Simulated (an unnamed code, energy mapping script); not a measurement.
# CrI2 in a distorted CdI2 structure: exchange couplings from total energies

Wanted: the magnetic order of CrI2 in a distorted CdI2 structure, its couplings and an estimate of its ordering temperature, by PBE+U (3.5 eV).

Method: PBE with U = 3.5 eV on Cr d, ortho-atomic projectors; plane waves, U on orthogonalised atomic orbitals unless named otherwise, collinear spin, no spin–orbit coupling, in the unnamed code.

## Step 1: The starting structure

It takes space group C2/m (No. 12, monoclinic). Conventional cell: a = 6.941 Å, b = 4.232 Å, c = 6.653 Å, α = 90.00°, β = 92.10°, γ = 90.00°. Nearest to Cr lie 6 I at 2.75 to 2.96 Å. Nearest to I lie 3 Cr at 2.75 to 2.96 Å. CdI2 prototype, lattice guessed from radii. Farther neighbours and most contacts between anions are not listed.

This cell was built for the study (CdI2 prototype, lattice guessed from radii), not taken from an experiment; the compound need not form in this structure.

The cell was relaxed beforehand in the unnamed code under PBE with U = 3.5 eV on Cr d, ortho-atomic projectors, D3(BJ) dispersion, from parallel moments.

The U corrects the self-interaction that lets semilocal functionals spread d and f electrons too far. Its value here is typed, not computed.

## Step 2: Which atoms carry moments

One run in the crystal's own cell, under PBE with U = 3.15 eV on Cr d, ortho-atomic projectors, shows which elements keep a moment. Transition or f elements with 0.3 μB or more enter the spin model; moments induced on other atoms do not.

input.yaml reads:

```yaml
crystal:
  lattice:
    - [4.063221148, -0.09765391, 0.063768414]
    - [-2.116230714, 3.665360544, 0.0]
    - [0.10521804, 0.060748634, 6.651544536]
  atoms:
    - { symbol: Cr, position: [0.0, 0.0, 0.0], spin: 3.0 }
    - { symbol: I, position: [0.346521318, 0.673260659, 0.247326199] }
    - { symbol: I, position: [0.653478682, 0.326739341, 0.752673801] }
magnetization:
  spin_polarized: true
kpoints:
  mp_grid: { grid: [7, 7, 4] }
hamiltonian:
  xc: pbe
  hubbard:
    sites: [{ species: Cr, l: d, u_eff: 3.15 }]
    projectors: ortho-atomic
scf:
  occupations: { method: fermi_dirac, width: 0.05 }
output:
  eigenvalues: true
```

Run with:

```
> dft run input.yaml --threads 4 --pin off --max-ram 8192MiB --backend cpu --events-out ev --progress --plain --runs-dir out
```

Numbers of over 12 decimals in the logs are rounded to 6 here.

The program printed:

```text
Engine: dft, aarch64-unknown-linux-gnu
Pseudopotentials: kind: paw
Pseudopotential: Cr, paw, valence charge 14, recommended cutoff 420 eV (normal), Cr.paw
Pseudopotential: I, paw, valence charge 17, recommended cutoff 420 eV (normal), I.paw
Functional definition: PBE
  parameter kappa = 0.804
  parameter beta = 0.066725
  exchange = pbe_x(kappa = kappa, mu = beta*pi^2/3)
  correlation = pbe_c(beta = beta)
Crystal: 3 atoms, lattice volume = 97.655 Å³
Basis set: ecut = 420 eV, 1907 PW (Γ)
Bands: 31, of which v1, the nominal top of the filled ones, is band 24 counted from 1 (23 counted from 0)
Symmetry: 4 space group operations
Space group: C2/m (ITA 12), of the structure as read, at distance tolerance 4.6e-5 Å
Magnetic group: BNS 12.58 (UNI 65), of the structure as read, at distance tolerance 4.6e-5 Å
k-points: 60 of 196
Non-local potential: Cr, projectors of the file, l = 0: 3, l = 1: 2, l = 2: 3, l = 3: 1
Non-local potential: I, projectors of the file, l = 0: 2, l = 1: 2, l = 2: 2, l = 3: 2
PAW form: soft (Blöchl's): semilocal exchange-correlation on the pseudo side does not see the compensation charge
PAW one-centre angular grid: Cr, 590 points (default); XC on 64 Gauss nodes
PAW one-centre angular grid: I, 590 points (default); XC on 64 Gauss nodes
Initial density: superposition of atomic densities (chi_scale 0.1, normalization cell, long waves kept (reshape's long-wave potential 0.09 eV rms))
Starting moments: Σ|m| = 3 μB on 1 of 3 sites
Initial wavefunctions: pseudopotential atomic-orbital guess
Functional: x = pbe(κ = 0.804, μ = 0.219515), c = pbe(β = 0.066725)
SCF iter   1: F=—  HF=-18403.054933 eV  |F-HF|=—  |Δ(HF+E_count)|=         —  Δρ=4.97e-2 (↑4.97e-2 ↓2.20e-2)  dr2=4.81e0  dr2_m=8.86e-1  M=4.000 μB ∫|m|=4.486 μB  β_m=1.00  ethr=3.10e-3  ⟨swp⟩=7.2  Hψ=16592  notcnv=0
preconditioner: auto → Kerker (q_TF=auto, 2.424 Å⁻¹)  [metal: Δε(μ)=0.020 eV  Ē_g=8.556 eV  σ=0.050 eV  W_gap=0.10  n_scr=22 (ndim 8)  ℏωp=16.8 eV  f_vac=0.062  D(μ)=2.45/eV (n_scr^D=22)]
spin=Collinear: Kerker preconditioning applied to the charge; magnetization (m = ρ↑ − ρ↓) channel mixes plain (no charge-response kernel on spin).
SCF iter   2: F=—  HF=-18402.948560 eV  |F-HF|=—  |Δ(HF+E_count)|=   1.06e-1  Δρ=1.31e-2 (↑1.31e-2 ↓9.97e-3)  dr2=1.59e0  dr2_m=1.43e-2  M=4.000 μB ∫|m|=4.627 μB  β_m=1.00  ethr=3.10e-3  ⟨swp⟩=2.5  Hψ=6099  notcnv=0  defer=173
SCF iter   3: F=—  HF=-18403.054365 eV  |F-HF|=—  |Δ(HF+E_count)|=   1.06e-1  Δρ=9.19e-3 (↑9.19e-3 ↓5.35e-3)  dr2=5.35e-1  dr2_m=7.27e-3  M=4.000 μB ∫|m|=4.612 μB  β_m=1.00  ethr=3.10e-3  ⟨swp⟩=2.2  Hψ=4295  notcnv=0  defer=173
[...]
SCF iter  21: F=—  HF=-18403.329139 eV  |F-HF|=—  |Δ(HF+E_count)|=   9.63e-8  Δρ=1.21e-5 (↑1.21e-5 ↓5.17e-6)  dr2=7.38e-7  dr2_m=1.74e-8  M=4.000 μB ∫|m|=4.414 μB  β_m=0.97  ethr=3.21e-9  ⟨swp⟩=1.5  Hψ=3930  notcnv=0  defer=160
SCF iter  22: F=-18403.329139 eV  HF=-18403.329139 eV  |F-HF|=2.07e-9  |Δ(HF+E_count)|=   2.25e-8  Δρ=4.73e-6 (↑4.73e-6 ↓1.62e-6)  dr2=4.49e-8  dr2_m=4.77e-9  M=4.000 μB ∫|m|=4.414 μB  ethr=2.08e-10  ⟨swp⟩=5.9  Hψ=13388  notcnv=0
SCF 1 converged in 22 iterations: F = -18403.329139 eV  dr2 = 4.49e-8
[...]
Symmetry: 2 space group operations
k-points: 99 of 196
[...]
Starting moments: Σ|m| = 3 μB on 1 of 3 sites; this step starts from the density that it was given
[...]
spin=Collinear: Resta preconditioning applied to the charge; magnetization (m = ρ↑ − ρ↓) channel mixes plain (no charge-response kernel on spin).
[...]
an SCF along what the orbitals of the run's state read of its open shells (or to have them read: on a GPU, or by another smearing), with 2 of the crystal's symmetry operations given up (99 k-points in place of 60), reached no lower state that the run goes on to. This is no proof of a minimum
SCF converged after 22 iterations
Magnetization: 4.0000 μB (26.0000 up, 22.0000 down)
Absolute magnetization: 4.4171 μB (∫|ρ↑−ρ↓|, with the PAW one-centre terms)
Spin contamination: 0.1131 ħ² per cell (⟨S²⟩ above its minimum at these occupations)
Per-site moments (μB) at R_I (Å): [(3.768455, 1.135501), (-0.073387, 1.135501), (-0.073387, 1.135501)]
Free energy (F): -18403.329139 eV
Harris-Foulkes:  -18403.329139 eV  (|F-HF|=2.07e-9)
Internal energy: -18403.328151 eV  (E = F + TS)
E sigma→0 (E₀):  -18403.328645 eV
Entropy (-TS):   -0.000988 eV (-0.329 meV/atom)
Fermi energy:    7.536083 eV
--- Per-component energies (eV) ---
  E_band       = -1032.637654
  E_kinetic    = 718.487376
  E_local      = -6098.395764  (includes V_loc(G=0)·N_el)
  E_nonlocal   = -95.086707
  E_hartree    = 2980.033111
  E_xc         = -392.948186
  E_vxc        = -431.435951  (∫ρ·V_xc dr)
  E_hubbard    = 0.885909  (on-site DFT+U / exact-exchange correction)
  E_vhub       = -5.674837  (the Hubbard potential's part of the band-sum identity)
  E_paw        = -10833.349343  (= ΣΔE_a)
  E_vpaw       = -1080.598254  (= ΣTr[D̂ρ^β])
  E_aug_tail   = 0.000332  (compensation charges beyond the density's cutoff)
  E_ewald      = -4682.954879
  E_smearing   = -0.000988  (= −TS)
  E_closure    = 0.000000  (closes the sum)
  Σ components = -18403.329139   (vs F -18403.329139, Δ=0.00e0)
--- Band table (eV; the first three rows and the last of 120) ---
  k-point 0 ↑: bands = [... 20 lower, 4.7000, 5.2146, 6.2192, 6.3103, 6.4712, 7.3099, 8.2439, 10.4958, ... 3 higher]
  k-point 1 ↑: bands = [... 20 lower, 4.7027, 5.1734, 5.7731, 6.1981, 6.2311, 7.4003, 8.3355, 11.1336, ... 3 higher]
  k-point 2 ↑: bands = [... 20 lower, 4.6895, 4.8789, 5.3676, 6.1157, 6.1614, 7.4816, 8.4211, 11.3558, ... 3 higher]
  k-point 59 ↓: bands = [... 20 lower, 5.3520, 5.4403, 10.7070, 11.0814, 11.2257, 11.3636, 11.6600, 11.8294, ... 3 higher]
Occupation matrices written to <dir>
```

Wall time 47 s (4 threads of Arm Neoverse V1, shared host); peak memory 1.6 GiB; 3.1 min of CPU time.

Spin moment in the sphere by atom:

| atom | spin moment in the sphere (μB) |
| --- | --- |
| Cr1 | 3.77 |
| I2 | -0.07 |
| I3 | -0.07 |

The run ends ferromagnetic; Cr carries the moments.

## Step 3: A run to fix the orbital filling

A corrected shell can settle in several orbital fillings. One parallel run, with an occupation width a fifth wider than the orders use, therefore is to supply the occupation matrices. All orders start from them.

input.yaml, as its differences from that of step 2:

```diff
@@ -16,6 +16,6 @@
   hubbard:
-    sites: [{ species: Cr, l: d, u_eff: 3.15 }]
+    sites: [{ species: Cr, l: d, u_eff: 3.5 }]
     projectors: ortho-atomic
 scf:
-  occupations: { method: fermi_dirac, width: 0.05 }
+  occupations: { method: fermi_dirac, width: 0.06 }
 output:
```

The program printed:

```text
[...]
Crystal: 3 atoms, lattice volume = 97.655 Å³
Basis set: ecut = 420 eV, 1907 PW (Γ)
Bands: 31, of which v1, the nominal top of the filled ones, is band 24 counted from 1 (23 counted from 0)
Symmetry: 4 space group operations
[...]
k-points: 60 of 196
[...]
Starting moments: Σ|m| = 3 μB on 1 of 3 sites
[...]
SCF iter   1: F=—  HF=-18402.901168 eV  |F-HF|=—  |Δ(HF+E_count)|=         —  Δρ=5.04e-2 (↑5.04e-2 ↓2.24e-2)  dr2=4.78e0  dr2_m=9.27e-1  M=4.000 μB ∫|m|=4.533 μB  β_m=1.00  ethr=3.10e-3  ⟨swp⟩=7.0  Hψ=16484  notcnv=0
[...]
SCF iter  22: F=-18403.231868 eV  HF=-18403.231868 eV  |F-HF|=1.42e-8  |Δ(HF+E_count)|=   3.42e-8  Δρ=4.38e-6 (↑4.38e-6 ↓2.36e-6)  dr2=6.77e-8  dr2_m=4.83e-9  M=4.000 μB ∫|m|=4.439 μB  ethr=2.08e-10  ⟨swp⟩=6.8  Hψ=13811  notcnv=0
SCF 1 converged in 22 iterations: F = -18403.231868 eV  dr2 = 6.77e-8
[...]
Symmetry: 2 space group operations
k-points: 99 of 196
[...]
SCF converged after 22 iterations
Magnetization: 4.0000 μB (26.0000 up, 22.0000 down)
Absolute magnetization: 4.4421 μB (∫|ρ↑−ρ↓|, with the PAW one-centre terms)
[...]
Per-site moments (μB) at R_I (Å): [(3.780196, 1.135501), (-0.077802, 1.135501), (-0.077802, 1.135501)]
Free energy (F): -18403.231868 eV
[...]
Internal energy: -18403.230378 eV  (E = F + TS)
E sigma→0 (E₀):  -18403.231123 eV
Entropy (-TS):   -0.001490 eV (-0.497 meV/atom)
Fermi energy:    7.505236 eV
[...]
--- Band table (eV; the first three rows and the last of 120) ---
  k-point 0 ↑: bands = [... 20 lower, 4.5839, 5.1001, 6.2234, 6.3159, 6.4773, 7.2579, 8.2370, 10.4944, ... 3 higher]
  k-point 1 ↑: bands = [... 20 lower, 4.6003, 5.0763, 5.7605, 6.2029, 6.2365, 7.3494, 8.3285, 11.1320, ... 3 higher]
  k-point 2 ↑: bands = [... 20 lower, 4.6955, 4.7958, 5.2601, 6.1206, 6.1672, 7.4311, 8.4140, 11.3535, ... 3 higher]
  k-point 59 ↓: bands = [... 20 lower, 5.3688, 5.4508, 10.8399, 11.1893, 11.3321, 11.5098, 11.7758, 11.8636, ... 3 higher]
Occupation matrices written to <dir>
```

Wall time 47 s (4 threads); peak memory 1.6 GiB; 3 min of CPU time.

Numbers from this step:

| Property | Result |
| --- | --- |
| final state | ferromagnetic |
| electrons in the corrected shells | 4.719 e |
| largest moment | 3.78 μB |

## Step 4: Order 1: parallel, cell A of 6 atoms

The parallel order is the zero of energy for this cell and mesh.

input.yaml reads:

```yaml
crystal:
  lattice:
    - [4.063221148, -0.09765391, 0.063768414]
    - [-0.16924028, 7.233067178, 0.063768414]
    - [-1.841772394, -3.506958, 6.587776122]
  atoms:
    - { symbol: Cr, position: [0.0, 0.0, 0.0], spin: 3.0 }
    - { symbol: Cr, position: [0.5, 0.5, 0.0], spin: 3.0 }
    - { symbol: I, position: [0.133554088, 0.460293429, 0.247326199] }
    - { symbol: I, position: [0.633554088, 0.960293429, 0.247326199] }
    - { symbol: I, position: [0.866445912, 0.539706571, 0.752673801] }
    - { symbol: I, position: [0.366445912, 0.039706571, 0.752673801] }
magnetization:
  spin_polarized: true
kpoints:
  mp_grid: { grid: [7, 4, 4] }
hamiltonian:
  xc: pbe
  hubbard:
    sites:
      - { species: Cr, l: d, u_eff: 3.5 }
      - { site: 0, l: d, u_eff: 3.5, starting_ns: [{ spin: up, occupation_matrix: cr1_major }, { spin: down, occupation_matrix: cr1_minor }] }
      - { site: 1, l: d, u_eff: 3.5, starting_ns: [{ spin: up, occupation_matrix: cr1_major }, { spin: down, occupation_matrix: cr1_minor }] }
    projectors: ortho-atomic
    occupation_matrices:
      cr1_major:
        matrix:
          - [0.995, -0.006, -0.004, -0.003, -0.005]
          - [-0.006, 0.706, -0.165, -0.111, -0.196]
          - [-0.004, -0.165, 0.896, -0.067, -0.111]
          - [-0.003, -0.111, -0.067, 0.95, -0.075]
          - [-0.005, -0.196, -0.111, -0.075, 0.862]
      cr1_minor:
        matrix:
          - [0.027, 0.004, 0.002, -0.001, -0.002]
          - [0.004, 0.095, 0.017, 0.013, 0.049]
          - [0.002, 0.017, 0.075, 0.034, 0.013]
          - [-0.001, 0.013, 0.034, 0.053, 0.006]
          - [-0.002, 0.049, 0.013, 0.006, 0.061]
scf:
  occupations: { method: fermi_dirac, width: 0.05 }
output:
  eigenvalues: true
  write_density: true
  write_potential: true
  elf: true
  volumetric_format: npy
```

The program printed:

```text
[...]
Crystal: 6 atoms, lattice volume = 195.310 Å³
Basis set: ecut = 420 eV, 3823 PW (Γ)
Bands: 62, of which v1, the nominal top of the filled ones, is band 48 counted from 1 (47 counted from 0)
Symmetry: 4 space group operations
[...]
k-points: 58 of 112
[...]
Starting moments: Σ|m| = 6 μB on 2 of 6 sites
[...]
SCF iter   1: F=—  HF=-36806.300429 eV  |F-HF|=—  |Δ(HF+E_count)|=         —  Δρ=4.25e-2 (↑4.25e-2 ↓2.38e-2)  dr2=5.93e0  dr2_m=1.54e0  M=8.000 μB ∫|m|=8.689 μB  β_m=1.00  ethr=3.10e-3  ⟨swp⟩=7.5  Hψ=29176  notcnv=0  defer=56
[...]
SCF iter   7: F=—  HF=-36806.438432 eV  |F-HF|=—  |Δ(HF+E_count)|=   2.48e-2  Δρ=1.00e-3 (↑1.00e-3 ↓4.81e-4)  dr2=2.70e-3  dr2_m=2.80e-4  M=8.000 μB ∫|m|=8.911 μB  β_m=0.30  ethr=9.73e-6  ⟨swp⟩=2.1  Hψ=13004  notcnv=0  defer=607
[...]
spin-set hold released at iteration 7 (site moments contracting): the magnetisation degrees of freedom join the quasi-Newton model from the next iteration; the mixer history was flushed
SCF iter   8: F=—  HF=-36806.450080 eV  |F-HF|=—  |Δ(HF+E_count)|=   1.16e-2  Δρ=5.06e-4 (↑5.06e-4 ↓3.59e-4)  dr2=1.13e-3  dr2_m=4.94e-5  M=8.000 μB ∫|m|=8.912 μB  β_m=0.64  ethr=2.81e-6  ⟨swp⟩=2.0  Hψ=10349  notcnv=0  defer=605
[...]
SCF iter  16: F=-36806.463930 eV  HF=-36806.463930 eV  |F-HF|=1.44e-9  |Δ(HF+E_count)|=   6.34e-9  Δρ=7.96e-7 (↑7.96e-7 ↓5.45e-7)  dr2=7.86e-9  dr2_m=8.17e-11  M=8.000 μB ∫|m|=8.876 μB  ethr=8.49e-11  ⟨swp⟩=1.0  Hψ=18014  notcnv=0
SCF 1 converged in 16 iterations: F = -36806.463930 eV  dr2 = 7.86e-9
[...]
SCF converged after 16 iterations
an eigenvalue changed by more than its tolerance at an iteration that met the thresholds in force, so the SCF went on 1 time: the last check found none over its tolerance
Magnetization: 8.0000 μB (52.0000 up, 44.0000 down)
Absolute magnetization: 8.8819 μB (∫|ρ↑−ρ↓|, with the PAW one-centre terms)
[...]
Per-site moments (μB) at R_I (Å): [(3.779689, 1.135501), (3.779689, 1.135501), (-0.077600, 1.135501), (-0.077600, 1.135501), (-0.077600, 1.135501), (-0.077600, 1.135501)]
Free energy (F): -36806.463930 eV
[...]
Internal energy: -36806.462659 eV  (E = F + TS)
E sigma→0 (E₀):  -36806.463295 eV
Entropy (-TS):   -0.001270 eV (-0.212 meV/atom)
Fermi energy:    7.500762 eV
[...]
--- Specified on-site occupations, and those of the state reported ---
  electrons in the specified blocks: 9.4400 specified, 9.4376 found
  site 0 (l=d) ↑: largest change of an orbital's occupation 0.0011; electrons 4.4090 specified, 4.4081 found; spectral distance 0.0010
[...]
site 1 (l=d) ↓: largest change of an orbital's occupation 0.0010; electrons 0.3110 specified, 0.3107 found; spectral distance 0.0013
[...]
--- Band table (eV; the first three rows and the last of 116) ---
  k-point 0 ↑: bands = [... 44 lower, 5.1142, 5.1541, 5.4949, 6.2232, 6.3159, 6.4773, 7.0497, 7.2571, ... 10 higher]
  k-point 1 ↑: bands = [... 44 lower, 5.0765, 5.1364, 5.2481, 5.7603, 6.2028, 6.2364, 7.0544, 7.3487, ... 10 higher]
  k-point 2 ↑: bands = [... 44 lower, 4.7955, 5.0811, 5.1208, 5.2597, 6.1205, 6.1672, 6.9579, 7.4303, ... 10 higher]
  k-point 57 ↓: bands = [... 44 lower, 10.4892, 10.8530, 10.8740, 11.0503, 11.3050, 11.4894, 11.4993, 11.6261, ... 10 higher]
Occupation matrices written to <dir>
```

Run time: 43 s. Hardware: 4 threads; peak memory 1.4 GiB; 2.8 min of CPU time.

Spin moment in the sphere by atom:

| atom | spin moment in the sphere (μB) |
| --- | --- |
| Cr1 | 3.78 |
| Cr2 | 3.78 |
| I3 | -0.08 |
| I4 | -0.08 |
| I5 | -0.08 |
| I6 | -0.08 |

The run ends ferromagnetic.

Spin density in the ab plane at fractional z = 0.000, with atoms of Cr within 0.2 Å of it.

Ten even steps from '_' (0.0 e/Å³) to '@' (5.3 e/Å³), each cell a mean:
```
##==..__________________::++
::..____________________..::
____________________________
____________________________
____________________________
____________________________
____________________________
____________________________
____________________________
____________......__________
__________..==++--..________
__________::##@@++::________
__________::**##==..________
__________..::::..__________
____________________________
____________________________
____________________________
____________________________
____________________________
____________________________
____________________________
....______________________..
++--..__________________..==
@@++..__________________--##
```
Columns run along a (4.1 Å), rows up along b (7.2 Å). Atoms in or near the plane, at fractional coordinates: Cr at (0.00, 0.00), Cr at (0.50, 0.50).

ELF in the ab plane at fractional z = 0.000, with atoms of Cr within 0.2 Å of it. It is the smooth field of the valence electrons, not physical close to the nuclei.

Ten even steps from '0' (0.09) to '9' (0.94), each cell a mean:
```
98510000000279
75200011110147
21000122221012
00000123221000
00000122210000
11000011100001
21000001000012
32100000000122
22100001100122
11000245520112
00002588751000
00003799961000
00003699851000
11101466420001
22210132100012
32210000000012
22100000000012
11000011100001
10000122100000
00001233210000
11001222210000
55201121110024
98410000000258
99620000000379
```
Columns run along a (4.1 Å), rows up along b (7.2 Å). Atoms in or near the plane, at fractional coordinates: Cr at (0.00, 0.00), Cr at (0.50, 0.50).

[end of part 1 of 3]

[Logs and program files are shortened in this print: banners, set-up blocks, solver, clock and traceback lines can be left out without a mark of their own.]

[Logs are printed without paths, hosts, clocks, repeated set-up lines and the standing remarks that a program may print on its own settings, such as how far it seeks lower states.]

[Hosts, paths, dates, database ids (printed as entryN), source tags and the programs' standing remarks are cut or masked in the printed files.]

[Where a cell is said to come from a database of computed structures, the database is the Materials Project.]
